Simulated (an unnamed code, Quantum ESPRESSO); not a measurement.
# Al(100), 3 layers, 2×2 cell, Au on a top site: simulated STM images, part 2 of 2

Wanted: constant-height and constant-current maps of Al(100), 3 layers, 2×2 cell, Au on a top site.

Quantum ESPRESSO 7.5; plane-wave DFT, PBE, GBRV ultrasoft pseudopotentials; geometry and cross-check by the unnamed code with PAW datasets.

So far. Step 2 (Relaxation with the unnamed code): The relaxation lowers the energy by 34 meV an atom. Held were the atoms numbered 1, 2, 3 and 4; the forces quoted are those on the free ones. Step 4 (Potential by pp.x): The vacuum slopes by 15 meV/Å, alike on both sides: the field of the images of an uncorrected polar slab, so these levels are no clean work functions.

## (8) States from -1.5 to 0 eV

Input file ildos2.in:

```
&inputpp
  prefix = 'nscf'
  outdir = './out'
  filplot = 'ildos2.dat'
  plot_num = 10
  emin = -1.6838
  emax = -0.1838
/
```

On the command line:

```console
> OMP_NUM_THREADS=1 mpirun -n 4 pp.x -in ildos2.in > ildos2.out
```

This step gave:

```
corrugation, -1.5 to 0 eV, current set at 2.5 Å                                   : 1.427 Å
decay constant κ of the states from -1.5 to 0 eV (the density falls as exp(−2κz)) : 1.189 Å⁻¹
```

Window -1.5 to 0 eV. Planar mean of the window's density against height over the top atom:

| height over the top atom (Å) | planar mean of the window's density (e/Å³) |
| --- | --- |
| 1.50 | 0.00167 |
| 1.70 | 0.00110 |
| 1.90 | 7.1e-4 |
| 2.10 | 4.5e-4 |
| 2.30 | 2.9e-4 |
| 2.50 | 1.8e-4 |
| 2.70 | 1.1e-4 |
| 2.90 | 7.0e-5 |
| 3.10 | 4.4e-5 |
| 3.30 | 2.7e-5 |
| 3.50 | 1.7e-5 |
| 3.70 | 1.0e-5 |
| 3.90 | 6.3e-6 |
| 4.10 | 3.8e-6 |
| 4.30 | 2.5e-6 |
| 4.50 | 1.8e-6 |
| 4.70 | 1.2e-6 |
| 4.90 | 7.1e-7 |

Tip height over the top atom over a1 and a2. Window -1.5 to 0 eV about the Fermi level; constant current, set by the mean density at 2.5 Å.

Ten even steps from '_' (1.69 Å) to '@' (3.11 Å):
```
@@@@@@@@%%%%##**++==--::....::--==++**##%%%%@@@@@@
@@@@@@%%%%####**++==--::....::--==++**####%%%%@@@@
@@@@%%%%%%####**++--::........::--++**####%%%%%%@@
%%%%%%%%####**++==--::........::--==++**####%%%%%%
%%%%######**++====::....____....::====++**######%%
########**++++==--::..________..::--==++++**######
********++====--::..____________..::--====++******
++++++++====--::..________________..::--====++++++
======----::::..____________________..::::----====
------::::....________________________....::::----
::::::......____________________________......::::
..........________________________________........
..........________________________________........
::::::......____________________________......::::
------::::....________________________....::::----
======----::::..____________________..::::----====
++++++++====--::..________________..::--====++++++
********++====--::..____________..::--====++******
########**++++==--::..________..::--==++++**######
%%%%######**++====::....____....::====++**######%%
%%%%%%%%####**++==--::........::--==++**####%%%%%%
@@@@%%%%%%####**++--::........::--++**####%%%%%%@@
@@@@@@%%%%####**++==--::....::--==++**####%%%%@@@@
@@@@@@@@%%%%##**++==--::....::--==++**##%%%%@@@@@@
@@@@@@@@%%%%##**++==--::....::--==++**##%%%%@@@@@@
```
Columns: a1 from 0 to 0.96; rows upwards: a2 from 0 to 0.96.

## (9) Cross-check with the unnamed code

As a check, the same structure is run in the unnamed code.

Level of this step: plane-wave DFT, PBE, unnamed-code PAW (unnamed code).

Input file input.yaml:

```yaml
crystal:
  lattice:
    - [5.7275649276, 0.0, 0.0]
    - [0.0, 5.7275649276, 0.0]
    - [0.0, 0.0, 21.05]
  atoms:
    - { symbol: Al, position: [0.0, 0.0, 0.3562945368] }
    - { symbol: Al, position: [0.0, 0.5, 0.3562945368] }
    - { symbol: Al, position: [0.5, 0.0, 0.3562945368] }
    - { symbol: Al, position: [0.5, 0.5, 0.3562945368] }
    - { symbol: Al, position: [0.2551236837, 0.2551236837, 0.4478941703] }
    - { symbol: Al, position: [0.2551236837, 0.7448763163, 0.4478941703] }
    - { symbol: Al, position: [0.7448763163, 0.2551236837, 0.4478941703] }
    - { symbol: Al, position: [0.7448763163, 0.7448763163, 0.4478941703] }
    - { symbol: Al, position: [0.0, 0.0, 0.52603562] }
    - { symbol: Al, position: [0.0, 0.5, 0.542965145] }
    - { symbol: Al, position: [0.5, 0.0, 0.542965145] }
    - { symbol: Al, position: [0.5, 0.5, 0.5444166273] }
    - { symbol: Au, position: [0.0, 0.0, 0.6374022139] }
kpoints:
  mp_grid: { grid: [8, 8, 1] }
hamiltonian:
  xc: pbe
scf:
  occupations: { method: fermi_dirac, width: 0.05 }
  convergence: { dr2_threshold: 1.0e-08 }
output:
  band_densities:
    - { e_range: [-0.5, 0.0] }
    - { e_range: [0.0, 0.5] }
    - { e_range: [-1.5, 0.0] }
  write_potential: true
  write_density: true
  volumetric_format: npy
```

On the command line:

```console
> dft run input.yaml --threads 4 --pin off --max-ram 8192MiB --backend cpu --events-out ev --progress --plain --runs-dir out
```

Wall time 11 s (4 threads); peak memory 1.2 GiB; 44 s of CPU time.

Read from the output:

* free energy: -19594.7754 eV
* energy at zero smearing: -19594.7599 eV
* smearing term TS: 0.03087 eV
* Fermi energy: -0.1355 eV
* corrugation, -0.5 to 0 eV, current set at 2.5 Å: 1.417 Å
* corrugation, -0.5 to 0 eV, current set at 3.5 Å: 1.332 Å
* decay constant κ of the states from -0.5 to 0 eV (the density falls as exp(−2κz)): 1.211 Å⁻¹
* apparent barrier height (κ/0.512)², -0.5 to 0 eV: 5.592 eV
* corrugation, 0 to 0.5 eV, current set at 3.5 Å: 2.087 Å
* decay constant κ of the states from 0 to 0.5 eV (the density falls as exp(−2κz)): 1.049 Å⁻¹
* apparent barrier height (κ/0.512)², 0 to 0.5 eV: 4.191 eV
* corrugation, -1.5 to 0 eV, current set at 2.5 Å: 1.364 Å
* corrugation, -1.5 to 0 eV, current set at 3.5 Å: 1.235 Å
* decay constant κ of the states from -1.5 to 0 eV (the density falls as exp(−2κz)): 1.252 Å⁻¹

Tip height over the top atom over a1 and a2. Window -0.5 to 0 eV about the Fermi level; constant current, set by the mean density at 2.5 Å.

Ten even steps from '0' (1.67 Å) to '9' (3.08 Å), each cell a mean:
```
999998877654321122345677889999
999998876554321112345677889999
999888776543211112334567788999
888887765443211011234566778888
888777655432100001123455677788
777666544321000000112344566677
666554433210000000011233455566
444443321100000000000122334444
333322111000000000000011222333
222111100000000000000000111222
111110000000000000000000001111
211111000000000000000000011112
322221110000000000000001112222
444333211000000000000112233344
555544332110000000001123344555
666665443211000000012334556666
777776654322100000123445667777
888877665432110001233456777888
999888766543211111234567788899
999988776544221112345667888999
999998877654321112345677889999
999998877654321122345677899999
```
Columns: a1 from 0 to 0.975; rows upwards: a2 from 0 to 0.975.

Tip height over the top atom over a1 and a2. Window -0.5 to 0 eV about the Fermi level; constant current, set by the mean density at 3.5 Å.

Ten even steps from '_' (2.66 Å) to '@' (3.99 Å), each cell a mean:
```
@@@@@@@@@@@@%%%%##****++==--------====++**####%%%%@@@@@@@@@@
@@@@@@@@@@%%%%####**++++==----------==++****##%%%%%%@@@@@@@@
@@@@@@@@%%%%%%####**++====--::::----==++++**####%%%%%%@@@@@@
@@@@%%%%%%%%####**++++==--::::::::----==++****####%%%%%%%%@@
%%%%%%%%######****++==----::::..::::--====++****######%%%%%%
##########****++++==----::..........::----==++++****########
**********++++====--::::....____......::----====++++********
++++++++++====----::::....__________....::::----====++++++++
==========----::::......______________....::::------========
----------::::::....______________________....::::::--------
------::::::::....________________________......::::::------
--------::::::......______________________......::::::------
======------::::::....__________________....::::------======
++++++======----::::....____________......::----======++++++
********++++====----::::....______....::::--====++++++******
######******++++====--::::..........::::--====++******######
%%%%%%######****++====--::::......::----==++++****######%%%%
%%%%%%%%%%####****++====--::::::::::--==++++**######%%%%%%%%
@@@@@@%%%%%%####****++==----::::::--====++**####%%%%%%@@@@@@
@@@@@@@@@@%%%%####**++++==----::----==++****####%%%%@@@@@@@@
@@@@@@@@@@%%%%%%##****++==----------==++**####%%%%@@@@@@@@@@
@@@@@@@@@@@@%%%%##****++==--------====++**####%%%%@@@@@@@@@@
```
Columns: a1 from 0 to 0.975; rows upwards: a2 from 0 to 0.975.

## (10) SCF with pw.x, with ecutwfc = 20 and ecutrho = 100

How much does a setting matter? One run is repeated with a change.

Level of this step: plane-wave DFT, PBE, GBRV ultrasoft pseudopotentials (Quantum ESPRESSO 7.5).

Input file scf.w0.in:

```
&control
  prefix = 'scf.w0'
  outdir = './out'
  pseudo_dir = './pseudo'
  calculation = 'scf'
  tprnfor = .true.
/
&system
  ibrav = 0
  nat = 13
  ntyp = 2
  ecutwfc = 20
  ecutrho = 100
  occupations = 'smearing'
  smearing = 'gaussian'
  degauss = 0.01
/
&electrons
  conv_thr = 1e-07
  mixing_beta = 0.4
  electron_maxstep = 120
  mixing_mode = 'local-TF'
/
ATOMIC_SPECIES
  Al  26.9815  al_pbe_v1.uspp.F.UPF
  Au  196.9666  au_pbe_v1.uspp.F.UPF
CELL_PARAMETERS angstrom
  5.72756492760000 0.00000000000000 0.00000000000000
  0.00000000000000 5.72756492760000 0.00000000000000
  0.00000000000000 0.00000000000000 21.05000000000000
ATOMIC_POSITIONS crystal
  Al  0.000000000000 0.000000000000 0.356294536800
  Al  0.000000000000 0.500000000000 0.356294536800
  Al  0.500000000000 0.000000000000 0.356294536800
  Al  0.500000000000 0.500000000000 0.356294536800
  Al  0.255123683650 0.255123683650 0.447894170317
  Al  0.255123683650 0.744876316350 0.447894170317
  Al  0.744876316350 0.255123683650 0.447894170317
  Al  0.744876316350 0.744876316350 0.447894170317
  Al  0.000000000000 0.000000000000 0.526035620026
  Al  0.000000000000 0.500000000000 0.542965145037
  Al  0.500000000000 0.000000000000 0.542965145037
  Al  0.500000000000 0.500000000000 0.544416627286
  Au  0.000000000000 0.000000000000 0.637402213895
K_POINTS automatic
  4 4 1 0 0 0
```

On the command line:

```console
> OMP_NUM_THREADS=1 mpirun -n 4 pw.x -nk 1 -in scf.w0.in > scf.w0.out
```

The changed values were drawn from a wide range, not chosen for quality; the comparison shows what they did here together.

Beside the run it was changed from:

| quantity | this run | unchanged run | difference |
| --- | --- | --- | --- |
| free energy (eV) | -2654.683 | -2655.074 | 0.39 |
| SCF iterations | 16 | 17 |  |

The free energy moves by +30 meV an atom.

## (11) Results

```json
{
 "corrugation, -0.5 to 0 eV, current set at 2.5 Å": "1.49 Å",
 "corrugation, 0 to 0.5 eV, current set at 3.5 Å": "2.08 Å",
 "corrugation, -1.5 to 0 eV, current set at 2.5 Å": "1.43 Å"
}
```

In words: The largest range of heights, 2.08 Å, belongs to the window 0 to 0.5 eV. For filled states (-0.5 to 0 eV) the brightest point lies 0.0 Å, in the plane, from a top Au atom, and the map's contrast (largest over least) is 40. For empty states (0 to 0.5 eV) the brightest point lies 0.0 Å, in the plane, from a top Au atom, and the map's contrast (largest over least) is 59. Corrugations from the two codes differ by at most 0.08 Å. The images are Tersoff-Hamann maps for an s-wave tip at heights below those of a real microscope, with no tip-induced band bending. Spin-orbit coupling is left out; depending on the atoms that carry the levels of interest, it can split and shift them by tenths of an eV to an eV or more.

[Logs are printed without paths, hosts, clocks, repeated set-up lines and the standing remarks that a program may print on its own settings, such as how far it seeks lower states.]

[Hosts, paths, dates, database ids (printed as entryN), source tags and the programs' standing remarks are cut or masked in the printed files.]

[Maps of the electrostatic potential energy from the unnamed code leave out the sawtooth potential of an applied field or a dipole correction, so their vacuum need not be flat; planar profiles and work functions include it.]
